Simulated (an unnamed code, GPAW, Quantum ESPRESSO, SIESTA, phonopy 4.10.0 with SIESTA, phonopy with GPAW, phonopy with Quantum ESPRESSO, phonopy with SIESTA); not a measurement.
# TlBiS3 (Pm-3m): modes at Γ in several programs, part 3 of 3

Is this structure of TlBiS3 (Pm-3m) stable at the zone centre, and do the programs agree?

Quantum ESPRESSO 7.5; DFT LDA, scalar-relativistic, plane waves, JTH PAW pseudopotentials (first level; the others are named where they enter).

So far, highest optical zone-centre mode (no LO-TO term) (cm⁻¹): step 5 (force constants by phonopy, Quantum ESPRESSO LDA (own cell)) 261; step 7 (force constants by phonopy, GPAW LDA) 258; step 11 (from forces to phonons, SIESTA LDA SZP (own cell)) 249.

The structure was built from a prototype and need not be the compound's stable phase.

## 14. Force constants by phonopy, SIESTA LDA TZP

Level of this step: DFT LDA, numerical atomic orbitals (TZP), PseudoDojo norm-conserving pseudopotentials converted to PSML (phonopy 4.10.0 with SIESTA).

phonons.py reads:

```python
import numpy as np
import phonopy

ph = phonopy.load('phonopy_disp.yaml', produce_fc=False, is_nac=False)
f = np.load('forces.npy')
ph.forces = f - f.mean(axis=1, keepdims=True)
ph.produce_force_constants()
ph.symmetrize_force_constants()
ph.run_qpoints([[0, 0, 0]])
print('THz', np.round(ph.qpoints.frequencies[0], 3))
ph.set_irreps([0, 0, 0], degeneracy_tolerance=0.05)
ph.show_irreps()
```

On the command line:

```bash
> python phonons.py
```

Log:

```text
THz [-3.716 -3.716 -3.716 -3.435 -3.435 -3.435 -0.847 -0.847 -0.847 -0.
 -0.    -0.     8.728  8.728  8.728]

-------------------------------
  Irreducible representations
-------------------------------
q-point: [0. 0. 0.]
Point group: m-3m
Point group at q-point: m-3m

Original rotation matrices:

     1         2         3         4         5         6
 --------  --------  --------  --------  --------  --------
  1  0  0  -1  0  0   0 -1  0   0  1  0  -1  0  0   1  0  0
  0  1  0   0 -1  0   1  0  0  -1  0  0   0 -1  0   0  1  0
  0  0  1   0  0 -1   0  0  1   0  0 -1   0  0  1   0  0 -1

     7         8         9        10        11        12
 --------  --------  --------  --------  --------  --------
[...]
13        14        15        16        17        18
 --------  --------  --------  --------  --------  --------
[...]
37        38        39        40        41        42
[...]
43        44        45        46        47        48
[...]
Transformation matrix:

 1.000  0.000  0.000
 0.000  1.000  0.000
[...]
C2        sgd       C3        S6        C4        S4
[...]
C3        S6        C2        sgd       C3        S6
[...]
C4        S4        C3        S6        C4        S4
[...]
C3        S6        C2        sgd       C3        S6
 --------  --------  --------  --------  --------  --------
[...]
C2        sgd       C3        S6        C4        S4
 --------  --------  --------  --------  --------  --------
[...]
0  0 -1   0  0  1   0  0 -1   0  0  1   0  0 -1   0  0  1
  0 -1  0   0  1  0  -1  0  0   1  0  0   0  1  0   0 -1  0

Character table:

  1 (  -3.716): T1u
    ( 3,   0.0) ( 3, 180.0) ( 1,   0.0) ( 1, 180.0) ( 1, 180.0) ( 1,   0.0)
    ( 1,   0.0) ( 1, 180.0) ( 1, 180.0) ( 1,   0.0) ( 1, 180.0) ( 1,   0.0)
    ( 1, 180.0) ( 1,   0.0) ( 1, 180.0) ( 1,   0.0) ( 0,   0.0) ( 0,   0.0)
[...]
4 (  -3.435): T2u
[...]
7 (  -0.847): T1u
[...]
10 (  -0.000): T1u
[...]
13 (   8.728): T1u
[...]
( 0,   0.0) ( 0,   0.0) ( 1, 180.0) ( 1,   0.0) ( 0,   0.0) ( 0,   0.0)
    ( 1, 180.0) ( 1,   0.0) ( 0,   0.0) ( 0,   0.0) ( 1,   0.0) ( 1, 180.0)
```

Numbers from this step:

| Item | Value |
| --- | --- |
| highest optical zone-centre mode (no LO-TO term) | 291.1 cm⁻¹ |
| lowest optical zone-centre mode | -124.0 cm⁻¹ |

No LO-TO term; unit eigenvectors of the mass-weighted matrix. The modes at Γ (shares of kinetic energy by element, %) (negative means imaginary):

| mode | frequency (cm⁻¹) | symmetry | Tl % | Bi % | S % |
| --- | --- | --- | --- | --- | --- |
| 1 | -124.0 | T1u | 2 | 13 | 86 |
| 2 | -124.0 | T1u | 2 | 13 | 86 |
| 3 | -124.0 | T1u | 2 | 13 | 86 |
| 4 | -114.6 | T2u | 0 | 0 | 100 |
| 5 | -114.6 | T2u | 0 | 0 | 100 |
| 6 | -114.6 | T2u | 0 | 0 | 100 |
| 7 | -28.2 | T1u | 58 | 35 | 7 |
| 8 | -28.2 | T1u | 58 | 35 | 7 |
| 9 | -28.2 | T1u | 58 | 35 | 7 |
| 10 | 0.0 | T1u | 40 | 41 | 19 |
| 11 | 0.0 | T1u | 40 | 41 | 19 |
| 12 | 0.0 | T1u | 40 | 41 | 19 |
| 13 | 291.1 | T1u | 0 | 11 | 89 |
| 14 | 291.1 | T1u | 0 | 11 | 89 |
| 15 | 291.1 | T1u | 0 | 11 | 89 |

The highest optical mode goes from 261 cm⁻¹ in the first level to 291 cm⁻¹ in the same cell.

## 15. The two compared: Quantum ESPRESSO LDA JTH PAW 40 (own cell) and SIESTA LDA TZP

The SIESTA run has an energy shift of 0.005 Ry.

Worked out from the results:

```yaml
root_mean_square_difference: 18.51 cm⁻¹
largest_difference: 29.77 cm⁻¹
```

Optical modes, paired by symmetry label. Frequencies side by side, by row:

```
q (reciprocal lattice)  mode  Quantum ESPRESSO LDA JTH PAW 40 (own cell) (cm⁻¹)  SIESTA LDA TZP (cm⁻¹)
                 0 0 0     1                                             -110.7                   -124
                 0 0 0     2                                             -110.7                   -124
                 0 0 0     3                                             -110.7                   -124
                 0 0 0     4                                              -97.7                 -114.6
                 0 0 0     5                                              -97.7                 -114.6
                 0 0 0     6                                              -97.7                 -114.6
                 0 0 0     7                                             -23.26                 -28.24
                 0 0 0     8                                             -23.26                 -28.24
                 0 0 0     9                                             -23.26                 -28.24
                 0 0 0    13                                              261.4                  291.1
                 0 0 0    14                                              261.4                  291.1
                 0 0 0    15                                              261.4                  291.1
```

The largest difference on the solved modes is 29.8 cm⁻¹, 11 % of the first level's highest frequency, on a mode that goes from 261 to 291 cm⁻¹.

## 16. The ladder

Results are set side by side.

Optical modes at the zone centre, no LO-TO term. Levels:

| level | volume (Å³/atom) | highest (cm⁻¹) | median (cm⁻¹) | lowest optical (cm⁻¹) | imaginary modes |
| --- | --- | --- | --- | --- | --- |
| Quantum ESPRESSO LDA JTH PAW 40 (own cell) | 26.97 | 261.4 | -60.5 | -110.7 | 9 |
| GPAW LDA 500 | 26.97 | 257.6 | -61 | -110.9 | 9 |
| SIESTA LDA SZP (own cell) | 29.25 | 248.7 | -72.4 | -125.8 | 9 |
| SIESTA LDA TZP | 26.97 | 291.1 | -71.4 | -124 | 9 |

The highest mode spans 248.7 to 291.1 cm⁻¹ over the rows.

## 17. Summary of results

* space group after relaxation: Pm-3m
* highest and lowest optical mode, Quantum ESPRESSO LDA JTH PAW 40 (own cell): 261 and -111 cm⁻¹
* highest and lowest optical mode, GPAW LDA 500: 258 and -111 cm⁻¹
* highest and lowest optical mode, SIESTA LDA SZP (own cell): 249 and -126 cm⁻¹
* highest and lowest optical mode, SIESTA LDA TZP: 291 and -124 cm⁻¹
* highest optical zone-centre mode (no LO-TO term) (first level): 261.4 cm⁻¹

With Quantum ESPRESSO LDA the optical modes of TlBiS3 at the zone centre run from 111i to 261 cm⁻¹, so the structure is a saddle point at this level. In the first level's cell, GPAW LDA 500 misses Quantum ESPRESSO LDA JTH PAW 40 by 0.75 %, and SIESTA LDA TZP, the farthest, misses it by 7.1 % of its highest frequency (root mean square). Each in its own relaxed cell, SIESTA LDA SZP misses Quantum ESPRESSO LDA JTH PAW 40 by 5.5 % of its highest frequency (root mean square). Of the further levels GPAW LDA 500 and SIESTA LDA SZP (own cell) stand closest, 5.2 % apart by the same measure. Imaginary modes count as negative numbers here; near zero a small change of the force constants moves a frequency far, so these shares overstate differences in soft modes and another measure could rank the levels otherwise. Every level has imaginary modes at the zone centre, so this structure is a saddle point. These are harmonic frequencies at zero temperature: anharmonic shifts and linewidths and thermal expansion are left out. Spin-orbit coupling is left out, which can matter for the heavy elements here. The functional closes or nearly closes the gap here, so the crystal was run with smearing as for a metal, whatever it is in nature. The unnamed code's run uses PAW files made for PBE under another functional. The structure is a hypothetical one, built on a prototype. The electrons are smeared by 0.1 eV in the forces, which acts like an electron temperature; in a metal or semimetal, modes can move by several per cent with it and with the k mesh.

Measured cost of this study's runs, whether or not they are used above (LDA, TlBiS3, 5 atoms), on shared hosts:

| program | run | k-mesh | cutoff | basis | supercell | hardware | wall time |
| --- | --- | --- | --- | --- | --- | --- | --- |
| unnamed code | SCF | 4×4×4 | 420 eV | – | – | 4 threads of Arm Neoverse V2 | 0.76 s |

[Host names and launcher messages were left out of these logs when they were recorded.]

[Logs are printed without paths, hosts, clocks, repeated set-up lines and the standing remarks that a program may print on its own settings, such as how far it seeks lower states.]

[Hosts, paths, dates, database ids (printed as entryN), source tags and the programs' standing remarks are cut or masked in the printed files.]
